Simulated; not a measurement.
# SnS2 (1T monolayer): band gap by G0W0 on PBE

Wanted: the gap of SnS2 (1T monolayer) with a many-body correction, and the time that it takes.

Main program and level: unnamed code; PBE, then G0W0 on it, plane waves, PAW.

**1. Set-up**

The cell holds 3 atoms: 1 Sn and 2 S. Cell: a = 3.700 Å, b = 3.700 Å, c = 33.000 Å, α = 90.0°, β = 90.0°, γ = 120.0°. Vacuum lies along c.

The start is a generated structure, not a measured one. At the settings of the band run the largest force is still 0.07 eV/Å. The Coulomb interaction is cut off across the vacuum.

**2. Relaxation**

The structure is relaxed first.

This step: DFT, PBE-D3(BJ), plane waves, PAW; PAW set soft_1.

Contents of input.yaml:

```yaml
crystal:
  lattice:
    - [3.7, 0.0, 0.0]
    - [-1.85, 3.204293994, 0.0]
    - [0.0, 0.0, 33.0]
  atoms:
    - { symbol: Sn, position: [0.0, 0.0, 0.5] }
    - { symbol: S, position: [0.3333333333, 0.6666666667, 0.5439393939] }
    - { symbol: S, position: [0.6666666667, 0.3333333333, 0.4560606061] }
  periodic: [true, true, false]
kpoints:
  mp_grid: { grid: [6, 6, 1] }
hamiltonian:
  xc: pbe
  dispersion: d3bj
  pseudopotentials: { kind: paw, paw: { folder: soft_1 } }
scf:
  occupations: { method: fermi_dirac, width: 0.02 }
relax:
  f_tol: 0.01
  max_steps: 100
  cell: {}
```

On the command line:

```console
dft run input.yaml --threads 3 --pin off --max-ram 92160MiB --backend cuda --events-out ev --progress --plain --runs-dir out --devices 1 --max-vram 13GiB
```

Numbers of over 12 decimals in the logs are rounded to 6 here.

Log:

```text
GPUs: using 1 of 1 available (devices: 1).
Engine: dft, x86_64-unknown-linux-gnu
Pseudopotentials: kind: paw
Pseudopotential: Sn, paw, valence charge 14, recommended cutoff 420 eV (normal), soft_1/Sn.paw
Pseudopotential: S, paw, valence charge 6, recommended cutoff 420 eV (normal), soft_1/S.paw
Functional definition: PBE
  parameter kappa = 0.804
  parameter beta = 0.066725
  exchange = pbe_x(kappa = kappa, mu = beta*pi^2/3)
  correlation = pbe_c(beta = beta)
device memory: the entry about to start is reckoned to put 2.3 GiB on a device that reports 42.0 GiB free (of which the cap on the GPU budget leaves the run 13.0 GiB)
GPU FFT provider: cuFFT
GPU libraries: cuBLAS 13.8.2, cuFFT 12.4.0, cuSOLVER 12.3.4
Crystal: 3 atoms, lattice volume = 391.244 Å³
Basis set: ecut = 420 eV, 7683 PW (Γ), exchange–correlation on 50×50×450 points (8 copies of the dense FFT grid, shifted against one another)
Bands: 17, of which v1, the nominal top of the filled ones, is band 13 counted from 1 (12 counted from 0)
Symmetry: 12 space group operations
Space group: P-3m1 (ITA 164), of the structure as read, at distance tolerance 7.3e-5 Å
k-points: 7 of 36
Non-local potential: Sn, projectors of the file, l = 0: 2, l = 1: 2, l = 2: 2, l = 3: 1
Non-local potential: S, projectors of the file, l = 0: 2, l = 1: 2, l = 2: 1
PAW form: soft (Blöchl's): semilocal exchange-correlation on the pseudo side does not see the compensation charge
PAW one-centre angular grid: Sn, 590 points (default); XC on 64 Gauss nodes
PAW one-centre angular grid: S, 110 points (default); XC on 64 Gauss nodes
Initial density: superposition of atomic densities (neutral atoms: chi_scale 0, normalization atom)
Initial wavefunctions: pseudopotential atomic-orbital guess
GPU buffer pool allocated for 140625 grid points (all kernels)
GPU transforms: local potential and band sums: pruned to the plane-wave sphere, on 25×25×225
Functional: x = pbe(κ = 0.804, μ = 0.219515), c = pbe(β = 0.066725)
SCF iter   1: F=—  HF=-7830.767430 eV  |F-HF|=—  |Δ(HF+E_count)|=         —  Δρ=1.72e-2  dr2=1.84e0  ethr=3.10e-3  ⟨swp⟩=17.0  Hψ=1314  notcnv=0
preconditioner: auto → Resta (q_TF=auto, 1.736 Å⁻¹)  ε∞=1.4  [insulator: Δε(μ)=2.148 eV  Ē_g=15.630 eV  σ=0.020 eV  W_gap=1.00  n_scr=18 (ndim 8)  ℏωp=9.6 eV  f_vac=0.787  D(μ)=0.00/eV (n_scr^D=0)  ε∞_Penn≈1.4  vacuum switching on, ρ_ref=1.8e-2 e/Å³]
SCF iter   2: F=—  HF=-7830.260070 eV  |F-HF|=—  |Δ(HF+E_count)|=   5.07e-1  Δρ=7.23e-3  dr2=2.04e-1  ethr=3.10e-3  ⟨swp⟩=5.0  Hψ=395  notcnv=0
SCF iter   3: F=—  HF=-7830.229421 eV  |F-HF|=—  |Δ(HF+E_count)|=   3.06e-2  Δρ=3.54e-3  dr2=3.85e-2  ethr=7.84e-4  ⟨swp⟩=4.1  Hψ=273  notcnv=0
SCF iter   4: F=—  HF=-7830.227984 eV  |F-HF|=—  |Δ(HF+E_count)|=   1.44e-3  Δρ=1.38e-3  dr2=6.13e-3  ethr=1.48e-4  ⟨swp⟩=3.7  Hψ=288  notcnv=0
SCF iter   5: F=—  HF=-7830.227979 eV  |F-HF|=—  |Δ(HF+E_count)|=   5.53e-6  Δρ=2.37e-4  dr2=1.91e-4  ethr=2.36e-5  ⟨swp⟩=3.1  Hψ=219  notcnv=0
SCF iter   6: F=—  HF=-7830.228027 eV  |F-HF|=—  |Δ(HF+E_count)|=   4.83e-5  Δρ=5.55e-5  dr2=9.87e-6  ethr=7.35e-7  ⟨swp⟩=3.6  Hψ=291  notcnv=0
SCF iter   7: F=—  HF=-7830.228053 eV  |F-HF|=—  |Δ(HF+E_count)|=   2.59e-5  Δρ=6.39e-6  dr2=1.79e-7  ethr=3.80e-8  ⟨swp⟩=3.3  Hψ=278  notcnv=0
SCF iter   8: F=-7830.228053 eV  HF=-7830.228053 eV  |F-HF|=5.80e-9  |Δ(HF+E_count)|=   1.25e-7  Δρ=1.22e-6  dr2=5.21e-9  ethr=3.85e-10  ⟨swp⟩=8.0  Hψ=617  notcnv=0
SCF 1 converged in 8 iterations: F = -7830.228053 eV  dr2 = 5.21e-9
  greatest PAW one-centre occupation: 0.993 electrons in one spin orbital (limit 2), on the Sn atom at site 0 (counted from 0), in its partial waves of l = 2
relax step   1: F+E_penalty+E_count = -7830.22805290 eV  Δ(F+E_penalty+E_count) = +0.000e0 eV  max|allowed force component| = 2.246e-1 eV/Å  Δτ_max = 0.0000 Å  P = -0.394 N/m  Ω = 391.244 Å³  fix = [c, alpha, beta]  reactions: c +0.000 N/m  (8 SCF iters, dr2 threshold 1.00e-7 eV, accepted)
[...]
relax step   2: F+E_penalty+E_count = -7830.22189264 eV  Δ(F+E_penalty+E_count) = +6.160e-3 eV  max|allowed force component| = 4.099e-1 eV/Å  Δτ_max = 0.0752 Å  P = -0.415 N/m  Ω = 382.004 Å³  energy of the carried Pulay correction = +1.291e-4 eV  fix = [c, alpha, beta]  (7 SCF iters, dr2 threshold 3.00e-7 eV, rejected (line search))
[...]
relax step   3: F+E_penalty+E_count = -7830.23795521 eV  Δ(F+E_penalty+E_count) = -9.902e-3 eV  max|allowed force component| = 2.244e-2 eV/Å  Δτ_max = 0.0322 Å  P = -0.245 N/m  Ω = 385.917 Å³  energy of the carried Pulay correction = +7.403e-5 eV  fix = [c, alpha, beta]  reactions: c -0.000 N/m  (9 SCF iters, accepted)
[...]
relax step   4: F+E_penalty+E_count = -7830.23828565 eV  Δ(F+E_penalty+E_count) = -3.304e-4 eV  max|allowed force component| = 1.811e-2 eV/Å  Δτ_max = 0.0014 Å  P = -0.109 N/m  Ω = 384.806 Å³  energy of the carried Pulay correction = +8.961e-5 eV  fix = [c, alpha, beta]  reactions: c -0.000 N/m  (4 SCF iters, dr2 threshold 9.03e-8 eV, accepted)
[...]
relax step   5: F+E_penalty+E_count = -7830.23837228 eV  Δ(F+E_penalty+E_count) = -8.663e-5 eV  max|allowed force component| = 1.563e-4 eV/Å  Δτ_max = 0.0007 Å  P = -0.006 N/m  Ω = 384.199 Å³  energy of the carried Pulay correction = +9.813e-5 eV  fix = [c, alpha, beta]  reactions: c -0.000 N/m  (5 SCF iters, dr2 threshold 2.05e-8 eV, accepted)
[...]
relax step   6: F+E_penalty+E_count = -7830.23827795 eV  Δ(F+E_penalty+E_count) = +9.433e-5 eV  max|allowed force component| = 1.421e-4 eV/Å  Δτ_max = 0.0000 Å  P = -0.007 N/m  Ω = 384.199 Å³  fix = [c, alpha, beta]  reactions: c -0.000 N/m  stress off target by 6.62e-3 N/m on what of the cell is left free  SCF on the basis re-selected at this cell (its energy is not comparable with the rows above)  (7 SCF iters)
basis re-selected at this cell: Δ(F+E_penalty+E_count) = +9.433e-5 eV, ΔP = -0.001 N/m vs the last step (what re-selecting the basis moved, of the pressure what is left beyond the Pulay correction that the steps carried, after the strain that the cell walked since its last selection, with what the two solves' SCF thresholds leave and, on support functions, any second-order correction that the steps lacked; it is no m [...]
SCF converged after 7 iterations
Free energy (F): -7830.238278 eV
Harris-Foulkes:  -7830.238278 eV  (|F-HF|=2.73e-11)
Internal energy: -7830.238278 eV  (E = F + TS)
E sigma→0 (E₀):  -7830.238278 eV
Fermi energy:    -5.975366 eV
--- Per-component energies (eV) ---
  E_band       = -458.775715
  E_kinetic    = 378.613787
  E_local      = -37783.806778  (includes V_loc(G=0)·N_el)
  E_nonlocal   = 214.308886
  E_hartree    = 18661.188050
  E_xc         = -302.105690
  E_vxc        = -243.763105  (∫ρ·V_xc dr)
  E_paw        = -5589.122339  (= ΣΔE_a)
  E_vpaw       = -346.504843  (= ΣTr[D̂ρ^β])
  E_aug_tail   = 0.000294  (compensation charges beyond the density's cutoff)
  E_ewald      = 16591.380559
  E_disp       = -0.695046  (pairwise vdW)
  E_smearing   = -0.000000  (= −TS)
  E_closure    = -0.000000  (closes the sum)
  Σ components = -7830.238278   (vs F -7830.238278, Δ=0.00e0)
--- Forces (eV/Å), atoms counted from 1 ---
  atom   1  Sn     0.00000000    -0.00000000     0.00000000
  atom   2  S     -0.00000000     0.00000000    -0.00014207
  atom   3  S      0.00000000    -0.00000000     0.00014207
  max |Σ_I F_I| component: 2.10e-30 eV/Å
--- 2D stress c σ (N/m, compression-positive) ---
       -0.006617       0.000000      -0.000000
        0.000000      -0.006617      -0.000000
       -0.000000      -0.000000      -0.000000
  P = ½ c Tr σ = -0.0066 N/m
--- Band table (eV; the first three rows and the last of 7) ---
  k-point 0: bands = [... 9 lower, -7.2346, -7.2346, -6.8575, -6.8575, -4.3412, -2.9109, -1.3067, -1.3067]
  k-point 1: bands = [... 9 lower, -7.8804, -7.8321, -7.4903, -6.7704, -3.8203, -2.0746, -1.1094, -0.7319]
  k-point 2: bands = [... 9 lower, -8.7781, -8.6640, -7.2882, -6.9262, -4.6831, -1.8234, -0.5616, -0.1578]
  k-point 6: bands = [... 9 lower, -10.2949, -9.8864, -7.4119, -7.4119, -4.1044, -0.6365, -0.6365, 0.7777]
--- Relaxed structure (5 steps of the walk, 4 accepted, 1 SCFs on fresh bases) ---
  F+E_penalty+E_count = -7830.23827795 eV   max|allowed force component| = 1.421e-4 eV/Å   (the final SCF, on the basis selected at the relaxed cell)
  cell:  # Å, volume = 384.1994 Å³
    - [3.666537, 0.0, 0]
    - [-1.833269, 3.175314, 0]
    - [0, 0, 33.0]
  atoms:
    - { symbol: Sn, position: [0, 0, 0.500000] }
    - { symbol: S, position: [0.333333, 0.666667, 0.544938] }
    - { symbol: S, position: [0.666667, 0.333333, 0.455062] }
```

Run time: 25 s. Hardware: 1 × NVIDIA H100 80GB HBM3 (shared by 6 runs) with 3 threads of AMD EPYC 7R13 (Zen 3), shared host; peak memory 0.99 GiB.

The steps of the relaxation:

| step | energy less that of the first step (eV) | largest force component (eV/Å) | volume (Å³) |
| --- | --- | --- | --- |
| 1 | 0.0000 | 0.2246 | 391.24 |
| 2 | 0.0062 | 0.4099 | 382.00 |
| 3 | -0.0099 | 0.0224 | 385.92 |
| 4 | -0.0102 | 0.0181 | 384.81 |
| 5 | -0.0103 | 0.0002 | 384.20 |
| 6* | -0.0102 | 0.0001 | 384.20 |

Relaxation steps marked * repeat the geometry before them on a plane-wave basis chosen anew for their cell, so energy and pressure can jump there. Relaxation step 2 was tried and not accepted.

Forces are held to the 12 operations that the run works with; a distortion that breaks them can't arise in this run.

| cell as run | before | after | change |
| --- | --- | --- | --- |
| a (Å) | 3.700 | 3.667 | -0.9 % |
| b (Å) | 3.700 | 3.667 | -0.9 % |

The atoms that moved most (Å, along periodic axes as changes of fractional coordinates times the final cell, across vacuum about the mean position):

| atom | dx | dy | dz | length |
| --- | --- | --- | --- | --- |
| S2 | 0.000 | 0.000 | 0.033 | 0.033 |
| S3 | 0.000 | 0.000 | -0.033 | 0.033 |

Final coordinates:

```xyz
3
Lattice="3.6665 0.0000 0.0000 -1.8333 3.1753 0.0000 0.0000 0.0000 33.0000" Properties=species:S:1:pos:R:3
Sn    0.0000    0.0000   16.5000
S     0.0000    2.1169   17.9830
S     1.8333    1.0584   15.0170
```

The program's warnings for this run: band table not solved further.

**3. Bands along the symmetry lines**

Levels along a band path and on the mesh show where this functional puts the band edges.

This step: DFT, PBE, plane waves, PAW; PAW set soft_1.

The cell differs from the one that the last finished run ended in (c 33.000 → 29.100 Å).

Contents of input.yaml:

```yaml
crystal:
  lattice:
    - [3.6665370503, 0.0, 0.0]
    - [-1.8332685251, 3.1753142295, 0.0]
    - [0.0, 0.0, 29.1]
  atoms:
    - { symbol: Sn, position: [0.0, 0.0, 0.5] }
    - { symbol: S, position: [0.3333333333, 0.6666666667, 0.5509605656] }
    - { symbol: S, position: [0.6666666667, 0.3333333333, 0.4490394344] }
  periodic: [true, true, false]
kpoints:
  mp_grid: { grid: [6, 6, 1] }
  band_path:
    path:
      - [0, 0, 0]
      - [0.5, 0, 0]
      - [0.3333333333333, 0.3333333333333, 0]
      - [0, 0, 0]
    npoints: 10
hamiltonian:
  xc: pbe
  pseudopotentials: { kind: paw, paw: { folder: soft_1 } }
scf:
  occupations: { method: fermi_dirac, width: 0.02 }
  n_extra_bands: 5
output:
  eigenvalues: true
  forces: true
  stress: true
  write_density: true
  write_potential: true
  elf: true
  volumetric_format: npy
```

Log:

```text
[...]
GPUs: using 1 of 1 available (devices: 1).
[...]
GPU FFT provider: cuFFT
GPU libraries: cuBLAS 13.8.2, cuFFT 12.4.0, cuSOLVER 12.3.4
Crystal: 3 atoms, lattice volume = 338.794 Å³
Basis set: ecut = 420 eV, 6577 PW (Γ), exchange–correlation on 50×50×400 points (8 copies of the dense FFT grid, shifted against one another)
Bands: 18, of which v1, the nominal top of the filled ones, is band 13 counted from 1 (12 counted from 0)
Symmetry: 12 space group operations
[...]
k-points: 7 of 36
[...]
GPU buffer pool allocated for 125000 grid points (all kernels)
[...]
SCF iter   1: F=—  HF=-7830.067152 eV  |F-HF|=—  |Δ(HF+E_count)|=         —  Δρ=1.83e-2  dr2=1.80e0  ethr=3.10e-3  ⟨swp⟩=16.4  Hψ=1367  notcnv=0
[...]
SCF iter   9: F=-7829.543229 eV  HF=-7829.543229 eV  |F-HF|=1.13e-8  |Δ(HF+E_count)|=   1.48e-7  Δρ=1.84e-6  dr2=1.18e-8  ethr=3.85e-10  ⟨swp⟩=27.0  Hψ=1583  notcnv=0
SCF 1 converged in 9 iterations: F = -7829.543229 eV  dr2 = 1.18e-8
[...]
NSCF: frozen V_eff on 31 k-points, pencils in batches of 32, up to order 80
SCF converged after 9 iterations
Free energy (F): -7829.543229 eV
[...]
Internal energy: -7829.543229 eV  (E = F + TS)
E sigma→0 (E₀):  -7829.543229 eV
Fermi energy:    -5.975205 eV
[...]
--- Forces (eV/Å), atoms counted from 1 ---
  atom   1  Sn     0.00000000     0.00000000     0.00000000
  atom   2  S     -0.00000000     0.00000000     0.07439745
  atom   3  S      0.00000000    -0.00000000    -0.07439745
  max |Σ_I F_I| component: 9.25e-18 eV/Å
--- 2D stress c σ (N/m, compression-positive) ---
        1.025013      -0.000000       0.000000
        0.000000       1.025013       0.000000
        0.000000       0.000000       0.000000
  P = ½ c Tr σ = 1.0250 N/m
--- Band table (eV; the first three rows and the last of 7) ---
  k-point 0: bands = [... 9 lower, -7.2344, -7.2344, -6.8573, -6.8573, -4.3410, -2.9108, -1.3066, -1.3066, ... 1 higher]
  k-point 1: bands = [... 9 lower, -7.8802, -7.8319, -7.4902, -6.7703, -3.8201, -2.0745, -1.1092 (-1.1092°), -0.7317, ... 1 higher]
  k-point 2: bands = [... 9 lower, -8.7780, -8.6638, -7.2880, -6.9260, -4.6829, -1.8232, -0.5615, -0.1577, ... 1 higher]
  k-point 6: bands = [... 9 lower, -10.2947, -9.8863, -7.4117, -7.4117, -4.1042, -0.6363, -0.6363, 0.7779, ... 1 higher]
  ° read free of the cell's end (the report's vacuum.weakly_bound_levels)
```

The job ended after 9.3 s (1 × NVIDIA H100 80GB HBM3 (shared by 6 runs) with 3 threads; peak memory 1 GiB; 13 s of CPU time).

This step gave:

* filled bands: 13
* gap: 1.572 eV
* valence top at: k = (0.150, 0.000, 0.000)
* conduction bottom at: M
* least direct gap: 1.831 eV
* cell height: 29.10 Å
* thickness between outer atoms: 2.966 Å
* ionisation potential (top face): 6.766 eV
* electron affinity (top face): 5.194 eV

Over mesh and path the gap is 1.572 eV, from k = (0.150, 0.000, 0.000) to k = (0.500, 0.000, 0.000). The least direct gap found is 1.831 eV, at k = (0.500, 0.000, 0.000). On the 6×6×1 mesh alone the same run gives 1.576 eV, so that mesh misses an edge of PBE: 1.576 − 1.572 = +0.004 eV.

The electronic bands at the labelled points (eV, zero at the top of the highest nominally filled band):

| point | band 10 | band 11 | band 12 | band 13 | band 14 | band 15 | band 16 | band 17 |
| --- | --- | --- | --- | --- | --- | --- | --- | --- |
| Γ | -0.47 | -0.47 | -0.09 | -0.09 | 2.42 | 3.85 | 5.46 | 5.46 |
| halfway | -1.69 | -1.54 | -0.61 | -0.07 | 2.59 | 4.92 | 6.20 | 6.42 |
| M | -2.21 | -2.02 | -0.51 | -0.26 | 1.57 | 4.78 | 6.32 | 6.35 |
| halfway | -3.01 | -2.31 | -0.72 | -0.47 | 2.32 | 5.79 | 6.18 | 6.66 |
| K | -3.53 | -3.12 | -0.65 | -0.65 | 2.66 | 6.13 | 6.13 | 7.54 |
| halfway | -2.65 | -1.27 | -0.80 | -0.34 | 2.89 | 5.58 | 5.93 | 6.34 |
| Γ | -0.47 | -0.47 | -0.09 | -0.09 | 2.42 | 3.85 | 5.46 | 5.46 |

Valence density in the ca plane at fractional y = 0.000, with atoms of Sn within 0.2 Å of it. It is the smooth field of the valence electrons, not physical close to the nuclei.

Ten steps, logarithmic in the rise over the least value, from '0' (0 e/Å³) to '9' (11 e/Å³), each cell a mean:
```
00000000000000000000126898521000000000000000
00000000000000000001124676321100000000000000
00000000000000000011222333222110000000000000
00000000000000000012222222222210000000000000
00000000000000000122322111223211000000000000
00000000000000000112222111222211000000000000
00000000000000000012222222222210000000000000
00000000000000000001123454321100000000000000
00000000000000000000125787521000000000000000
00000000000000000000126999621000000000000000
```
Columns run along c (16.0 Å, from fractional 0.20 to 0.75 of the cell), rows up along a (3.7 Å). Atoms in or near the plane, at fractional coordinates: Sn at (0.50, 0.00).

Electrostatic potential energy in the ca plane at fractional y = 0.000, with atoms of Sn within 0.2 Å of it. With pseudopotentials it is smooth inside the atoms' cores, unlike the true potential.

Ten even steps from '0' (-26 eV) to '9' (0 eV), each cell a mean:
```
99999999999999999999740483047999999999999999
99999999999999999999861000168999999999999999
99999999999999999998875323678899999999999999
99999999999999999988777777777889999999999999
99999999999999999987778888877789999999999999
99999999999999999987778878877789999999999999
99999999999999999998877555778899999999999999
99999999999999999999873001378999999999999999
99999999999999999999850141058999999999999999
99999999999999999998730796037999999999999999
```
Columns run along c (16.0 Å, from fractional 0.20 to 0.75 of the cell; values clipped at the 3rd and 97th percentile), rows up along a (3.7 Å). Atoms in or near the plane, at fractional coordinates: Sn at (0.50, 0.00).

[end of part 1 of 2]

[Paths, hosts, dates, memory and timing lines, banners, echoed tables and standing remarks are left out of the program output.]

[Logs are printed without paths, hosts, clocks, repeated set-up lines and the standing remarks that a program may print on its own settings, such as how far it seeks lower states.]

[Runs of the session that timed out or met a known fault of the program may be left out.]

[Cells called generated may have been cut or substituted from an entry of the Crystallography Open Database or the Materials Project.]

[Hosts, paths, dates, database ids (printed as entryN), source tags and the programs' standing remarks are cut or masked in the printed files.]
